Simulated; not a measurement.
## GaSe (GaSe-type monolayer): the PBE gap against the k mesh of the density

Wanted: the cheapest k mesh of the density that holds the PBE gap of GaSe (GaSe-type monolayer).

Method: DFT, PBE, plane waves, PAW.

### 1. The starting structure

The cell holds 4 atoms: 2 Ga and 2 Se. Cell: a = 3.817 Å, b = 3.817 Å, c = 32.634 Å, α = 90.0°, β = 90.0°, γ = 120.0°. Vacuum lies along c.

The structure was relaxed with PBE. The runs that relaxed it are not among those shown. The default PAW set here is soft_2. Its files were made with PBE. The Coulomb interaction is cut off across the vacuum.

### 2. k mesh of the density: 3×3×1

Input file input.yaml:

```yaml
crystal:
  lattice:
    - [3.8168664122, 0.0, 0.0]
    - [-1.9084332061, 3.3055032758, 0.0]
    - [0.0, 0.0, 32.6337119992]
  atoms:
    - { symbol: Ga, position: [0.3333333333, 0.6666666667, 0.3748946219] }
    - { symbol: Ga, position: [0.3333333333, 0.6666666667, 0.2992548589] }
    - { symbol: Se, position: [0.6666666667, 0.3333333333, 0.4107674101] }
    - { symbol: Se, position: [0.6666666667, 0.3333333333, 0.2633820707] }
  periodic: [true, true, false]
kpoints:
  mp_grid: { grid: [3, 3, 1] }
  band_path:
    path:
      - [0.0, 0.0, 0.0]
      - [0.5, 0.0, 0.0]
      - [0.3333333333, 0.3333333333, 0.0]
      - [0.0833333333, 0.0833333333, 0.0]
    npoints: 1
hamiltonian:
  xc: pbe
scf:
  occupations: { method: fixed }
  n_extra_bands: 5
output:
  eigenvalues: true
  forces: true
  stress: true
  write_density: true
  write_potential: true
  elf: true
  volumetric_format: npy
```

Run with:

```sh
> dft run input.yaml --threads 2 --pin off --max-ram 92160MiB --backend cuda --events-out ev --progress --plain --runs-dir out --devices 1 --max-vram 13GiB  # rebuilt from the run's record
```

Numbers of over 12 decimals in the logs are rounded to 6 here.

The program printed:

```text
scf.n_extra_bands = 5 over 29 filled bands (N_el = 58.0): the run solves 34 bands
GPUs: using 1 of 1 available (devices: 1).
Engine: dft, x86_64-unknown-linux-gnu
Pseudopotentials: kind: paw
Pseudopotential: Ga, paw, valence charge 13, recommended cutoff 420 eV (normal), Ga.paw
Pseudopotential: Se, paw, valence charge 16, recommended cutoff 420 eV (normal), Se.paw
Functional definition: PBE
  parameter kappa = 0.804
  parameter beta = 0.066725
  exchange = pbe_x(kappa = kappa, mu = beta*pi^2/3)
  correlation = pbe_c(beta = beta)
device memory: the entry about to start is reckoned to put 3.7 GiB on a device that reports 69.4 GiB free (of which the cap on the GPU budget leaves the run 13.0 GiB)
GPU FFT provider: cuFFT
GPU libraries: cuBLAS 13.8.2, cuFFT 12.4.0, cuSOLVER 12.3.4
Crystal: 4 atoms, lattice volume = 411.729 Å³
Basis set: ecut = 420 eV, 8029 PW (Γ), exchange–correlation on 54×54×450 points (8 copies of the dense FFT grid, shifted against one another)
Bands: 34, of which v1, the nominal top of the filled ones, is band 29 counted from 1 (28 counted from 0)
Symmetry: 12 space group operations
Space group: P-6m2 (ITA 187), of the structure as read, at distance tolerance 7.4e-5 Å
k-points: 3 of 9 (time reversal used)
Non-local potential: Ga, projectors of the file, l = 0: 2, l = 1: 2, l = 2: 3, l = 3: 1
Non-local potential: Se, projectors of the file, l = 0: 2, l = 1: 2, l = 2: 3, l = 3: 1
PAW form: soft (Blöchl's): semilocal exchange-correlation on the pseudo side does not see the compensation charge
PAW one-centre angular grid: Ga, 590 points (default); XC on 64 Gauss nodes
PAW one-centre angular grid: Se, 590 points (default); XC on 64 Gauss nodes
Initial density: superposition of atomic densities (neutral atoms: chi_scale 0, normalization atom), corrected by the library's trained network
Initial wavefunctions: pseudopotential atomic-orbital guess
GPU buffer pool allocated for 164025 grid points (all kernels)
GPU transforms: local potential and band sums: pruned to the plane-wave sphere, on 25×25×225
Functional: x = pbe(κ = 0.804, μ = 0.219515), c = pbe(β = 0.066725)
SCF iter   1: F=—  HF=-18506.138961 eV  |F-HF|=—  |Δ(HF+E_count)|=         —  Δρ=1.19e-3  dr2=1.04e-2  ethr=1.77e-3  ⟨swp⟩=6.0  Hψ=401  notcnv=0  defer=9
preconditioner: auto → Resta (q_TF=auto, 1.968 Å⁻¹)  ε∞=1.7  [insulator: Δε(μ)=1.903 eV  Ē_g=13.908 eV  n_scr=50 (ndim 8)  ℏωp=11.3 eV  f_vac=0.743  ε∞_Penn≈1.7  vacuum switching on, ρ_ref=1.4e-2 e/Å³]
SCF iter   2: F=—  HF=-18506.136627 eV  |F-HF|=—  |Δ(HF+E_count)|=   2.33e-3  Δρ=5.12e-4  dr2=3.67e-3  ethr=1.80e-5  ⟨swp⟩=4.7  Hψ=277  notcnv=0  defer=9
SCF iter   3: F=—  HF=-18506.136336 eV  |F-HF|=—  |Δ(HF+E_count)|=   2.91e-4  Δρ=3.27e-4  dr2=7.42e-4  ethr=6.33e-6  ⟨swp⟩=2.7  Hψ=123  notcnv=0  defer=9
SCF iter   4: F=—  HF=-18506.136482 eV  |F-HF|=—  |Δ(HF+E_count)|=   1.46e-4  Δρ=1.53e-4  dr2=1.37e-4  ethr=1.28e-6  ⟨swp⟩=3.0  Hψ=196  notcnv=0  defer=9
SCF iter   5: F=—  HF=-18506.136458 eV  |F-HF|=—  |Δ(HF+E_count)|=   2.42e-5  Δρ=4.53e-5  dr2=1.31e-5  ethr=2.37e-7  ⟨swp⟩=2.3  Hψ=157  notcnv=0  defer=9
SCF iter   6: F=—  HF=-18506.136623 eV  |F-HF|=—  |Δ(HF+E_count)|=   1.65e-4  Δρ=1.49e-5  dr2=8.01e-7  ethr=2.25e-8  ⟨swp⟩=3.0  Hψ=222  notcnv=0  defer=9
SCF iter   7: F=-18506.136624 eV  HF=-18506.136624 eV  |F-HF|=1.19e-7  |Δ(HF+E_count)|=   6.97e-7  Δρ=3.84e-6  dr2=6.11e-8  ethr=1.72e-10  ⟨swp⟩=22.3  Hψ=1147  notcnv=0
SCF 1 converged in 7 iterations: F = -18506.136624 eV  dr2 = 6.11e-8
[...]
device memory: the entry about to start is reckoned to put 2.5 GiB on a device that reports 68.1 GiB free (of which the cap on the GPU budget leaves the run 13.0 GiB)
NSCF: frozen V_eff on 4 k-points
WARN: The input density's exchange-correlation potential varies sharply where the density is thin. Do not read a vacuum level from v_tot or v_xc, or from such a field of the output density. On a cell that repeats whose density bears no net charge and no dipole along the vacuum's axis use v_es (v_loc + v_h of the components); under efield.dipole_correction with no amplitude use v_es + v_field, which holds any external [...]
SCF converged after 7 iterations
Free energy (F): -18506.136624 eV
Harris-Foulkes:  -18506.136624 eV  (|F-HF|=1.19e-7)
Internal energy: -18506.136624 eV  (E = F + TS)
E sigma→0 (E₀):  -18506.136624 eV
Fermi energy:    -5.821149 eV
--- Per-component energies (eV) ---
  E_band       = -1640.689907
  E_kinetic    = 467.746703
  E_local      = -150071.726487  (includes V_loc(G=0)·N_el)
  E_nonlocal   = -342.198585
  E_hartree    = 74500.551647
  E_xc         = -345.703588
  E_vxc        = -310.987969  (∫ρ·V_xc dr)
  E_paw        = -7800.318416  (= ΣΔE_a)
  E_vpaw       = -384.629460  (= ΣTr[D̂ρ^β])
  E_aug_tail   = -0.001379  (compensation charges beyond the density's cutoff)
  E_ewald      = 65085.513482
  E_smearing   = -0.000000  (= −TS)
  E_closure    = 0.000000  (closes the sum)
  Σ components = -18506.136624   (vs F -18506.136624, Δ=0.00e0)
--- Forces (eV/Å), atoms counted from 1 ---
  atom   1  Ga     0.00000000     0.00000000     0.01673864
  atom   2  Ga     0.00000000     0.00000000    -0.01673864
  atom   3  Se     0.00000000    -0.00000000    -0.08101219
  atom   4  Se     0.00000000    -0.00000000     0.08101219
  max |Σ_I F_I| component: 7.86e-17 eV/Å
--- 2D stress c σ (N/m, compression-positive) ---
        1.682406       0.000000       0.000000
        0.000000       1.682406       0.000000
        0.000000       0.000000       0.000000
  P = ½ c Tr σ = 1.6824 N/m
--- Band table (eV) ---
  k-point 0: bands = [... 25 lower, -6.3354, -6.2091, -6.2091, -5.8211, -3.9295, -2.9313, -1.0898, -1.0898, ... 1 higher]
  k-point 1: bands = [... 25 lower, -7.6592, -7.3529, -7.1249, -6.2746, -3.2856, -3.1335, -0.9359, -0.8397, ... 1 higher]
  k-point 2: bands = [... 25 lower, -9.0704, -7.7842, -7.2469, -7.0917, -3.0973, -2.4921, -1.0925, -0.2029, ... 1 higher]
```

It took 11 s on 1 × NVIDIA H100 80GB HBM3 (shared by 6 runs) with 2 threads of AMD EPYC 7R13 (Zen 3), shared host; peak memory 1 GiB; 3.9 s of CPU time.

Numbers from this step:

```
gap                  : 1.786 eV
valence top at       : k = (0.083, 0.083, 0.000)
conduction bottom at : Γ
least direct gap     : 1.892 eV
```

The gap is indirect, with the least direct gap 0.11 eV higher.

### 3. k mesh of the density: 6×6×1

input.yaml: that of step 2 with these lines changed.

```diff
@@ -12,3 +12,3 @@
 kpoints:
-  mp_grid: { grid: [3, 3, 1] }
+  mp_grid: { grid: [6, 6, 1] }
   band_path:
@@ -29,5 +29 @@
   stress: true
-  write_density: true
-  write_potential: true
-  elf: true
-  volumetric_format: npy
```

The program printed:

```text
[...]
GPUs: using 1 of 1 available (devices: 1).
[...]
GPU FFT provider: cuFFT
GPU libraries: cuBLAS 13.8.2, cuFFT 12.4.0, cuSOLVER 12.3.4
Crystal: 4 atoms, lattice volume = 411.729 Å³
Basis set: ecut = 420 eV, 8029 PW (Γ), exchange–correlation on 54×54×450 points (8 copies of the dense FFT grid, shifted against one another)
[...]
k-point 1: bands = [... 25 lower, -7.5877, -6.8338, -6.6655, -5.8131, -2.9313, -2.5357, -1.2464 (-1.2464°), -0.7472, ... 1 higher]
  k-point 2: bands = [... 25 lower, -7.7432, -7.4500, -7.2267, -6.3518, -3.3524, -3.2092, -0.9986, -0.9057, ... 1 higher]
  k-point 6: bands = [... 25 lower, -9.1646, -7.8637, -7.3174, -7.1785, -3.1696, -2.5654, -1.1528, -0.2662, ... 1 higher]
  ° read free of the cell's end (the report's vacuum.weakly_bound_levels)
[key lines of the parts left out:]
SCF converged after 7 iterations
Free energy (F): -18506.559367 eV
Fermi energy:    -5.813061 eV
P = ½ c Tr σ = -0.0036 N/m
```

Wall time 11 s (1 × NVIDIA H100 80GB HBM3 (shared by 6 runs) with 2 threads); peak memory 1.1 GiB.

Numbers from this step:

```
gap                  : 1.794 eV
valence top at       : k = (0.083, 0.083, 0.000)
conduction bottom at : Γ
least direct gap     : 1.897 eV
```

The gap is 1.794 eV, +0.008 eV from the run before at this level.

### 4. k mesh of the density: 12×12×1 (the default)

input.yaml, the sections that differ from step 3:

```yaml
kpoints:
  mp_grid: { grid: [12, 12, 1] }
  band_path:
    path:
      - [0, 0, 0]
      - [0.5, 0, 0]
      - [0.3333333333333, 0.3333333333333, 0]
      - [0, 0, 0]
    npoints: 10
scf:
  occupations: { method: fermi_dirac, width: 0.02 }
  n_extra_bands: 5
output:
  eigenvalues: true
  forces: true
  stress: true
  write_density: true
  write_potential: true
  elf: true
  volumetric_format: npy
# crystal, hamiltonian: as in step 3
```

The program printed:

```text
[...]
GPUs: using 1 of 1 available (devices: 1).
[...]
GPU FFT provider: cuFFT
GPU libraries: cuBLAS 13.8.2, cuFFT 12.4.0, cuSOLVER 12.3.4
Crystal: 4 atoms, lattice volume = 411.729 Å³
Basis set: ecut = 420 eV, 8029 PW (Γ), exchange–correlation on 54×54×450 points (8 copies of the dense FFT grid, shifted against one another)
[...]
k-point 1: bands = [... 25 lower, -6.8392, -6.5601, -6.4230, -5.8188, -3.5304, -2.5739, -1.4635 (-1.4635°), -1.0200, ... 1 higher]
  k-point 2: bands = [... 25 lower, -7.5923, -6.8390, -6.6708, -5.8166, -2.9350, -2.5383, -1.2495 (-1.2495°), -0.7497, ... 1 higher]
  k-point 18: bands = [... 25 lower, -9.1693, -7.8675, -7.3203, -7.1828, -3.1725, -2.5687, -1.1552, -0.2692, ... 1 higher]
  ° read free of the cell's end (the report's vacuum.weakly_bound_levels)
[key lines of the parts left out:]
SCF converged after 7 iterations
Free energy (F): -18506.570241 eV
Fermi energy:    -4.877246 eV
P = ½ c Tr σ = -0.0578 N/m
```

The job ended after 12 s (1 × NVIDIA H100 80GB HBM3 (shared by 6 runs) with 2 threads; peak memory 1.1 GiB).

This step gave:

```yaml
gap: 1.794 eV
valence_top_at: k = (0.083, 0.083, 0.000)
conduction_bottom_at: Γ
least_direct_gap: 1.898 eV
```

The gap is 1.794 eV, as in the run before at this level.

### 5. The series

Differences are against the last row; a negative gap means that bands overlap, and a run with a band path holds that path's time. Times are wall times on 1 × NVIDIA H100 80GB HBM3 (shared by 6 runs) with 2 threads of AMD EPYC 7R13 (Zen 3), shared host, good to a factor of about two.

| k mesh of the density | gap (eV) | direct gap (eV) | gap error (eV) | energy error (meV/atom) | irreducible k | time |
| --- | --- | --- | --- | --- | --- | --- |
| 3×3×1 | 1.786 | 1.892 | −0.008 | +108.4 | 3 | 11 s |
| 6×6×1 | 1.794 | 1.897 | −0.0003 | +2.7 | 7 | 11 s |
| 12×12×1 | 1.794 | 1.898 | +0.000 | +0.0 | 19 | 12 s |

### 6. Results

```
3×3×1   : 1.786 eV
6×6×1   : 1.794 eV
12×12×1 : 1.794 eV
```

What this shows: The gap holds to 0.02 eV from 3×3×1 on, the cheapest setting tried. At 3×3×1 the gap is off by −0.008 eV and the energy by +108 meV/atom. The gap is read over the mesh and added points near the edges, so meshes differ mainly through the density and, for a hybrid, the exchange operator.

[Paths, hosts, dates, memory and timing lines, banners, echoed tables and standing remarks are left out of the program output.]

[Logs are printed without paths, hosts, clocks, repeated set-up lines and the standing remarks that a program may print on its own settings, such as how far it seeks lower states.]

[Runs of the session that timed out or met a known fault of the program may be left out.]

[Cells called generated may have been cut or substituted from an entry of the Crystallography Open Database or the Materials Project.]

[Hosts, paths, dates, database ids (printed as entryN), source tags and the programs' standing remarks are cut or masked in the printed files.]
